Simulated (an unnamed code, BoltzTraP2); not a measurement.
## Band extrema and thermoelectric coefficients of SnO (invented, wurtzite type): cost of one run

unnamed code; DFT PBE, scalar-relativistic, plane waves, PAW. The cell holds 4 atoms.

The input, input.yaml:

```yaml
crystal:
  lattice:
    - [3.607282, 0.0, 0.0]
    - [-1.803641, 3.123998, 0.0]
    - [0.0, 0.0, 5.89069]
  atoms:
    - { symbol: Sn, position: [0.333333, 0.666667, 0.0] }
    - { symbol: Sn, position: [0.666667, 0.333333, 0.5] }
    - { symbol: O, position: [0.333333, 0.666667, 0.375] }
    - { symbol: O, position: [0.666667, 0.333333, 0.875] }
kpoints:
  mp_grid: { grid: [6, 6, 4] }
hamiltonian:
  xc: pbe
scf:
  occupations: { method: gaussian, width: 0.1 }
output:
  forces: true
  stress: true
  eigenvalues: true
relax:
  adjacent_minimum: "off"
  f_tol: 0.05
  max_steps: 80
  cell: { stress_tol: 0.5 }
```

Started as:

```console
dft run input.yaml --threads 2 --pin off --max-ram 5120MiB --backend cpu --events-out ev --progress --plain --runs-dir out
```

The cutoff in use is 420 eV. For reference, a run of the same kind (4 atoms, 48 k-points, 24 bands and 1,585 plane waves; 29 SCF cycles) took 37 s and 0.37 GiB on the same hardware.

**Question.** How long does this run take on 2 threads of Arm Neoverse N1, shared host, and how much memory does it need?

At two electrons a band, the 40 electrons need 20 bands, and 4 more are carried. Symmetry cuts the 6×6×4 mesh from 144 to 21 points. The run has 21 k-points, 24 bands and 1,591 plane waves. Taking the work of a cycle as k-points × spins × bands × plane waves, that is 0.44 times the reference, or 16 s at the reference's 29 cycles. The run needed 73 SCF cycles over 12 ionic steps, which makes it about 41 s. One copy of the wavefunctions takes 0.012 GiB at 16 bytes a coefficient, against 0.027 GiB in the reference; grids, projectors and work arrays come on top. Measured: about 37 s, with a peak of 0.34 GiB. The estimate holds within 25 %.

[Launcher and loader lines and one remark on files are left out of these logs.]

[Logs are printed without paths, hosts, clocks, repeated set-up lines and the standing remarks that a program may print on its own settings, such as how far it seeks lower states.]

[Hosts, paths, dates, database ids (printed as entryN), source tags and the programs' standing remarks are cut or masked in the printed files.]
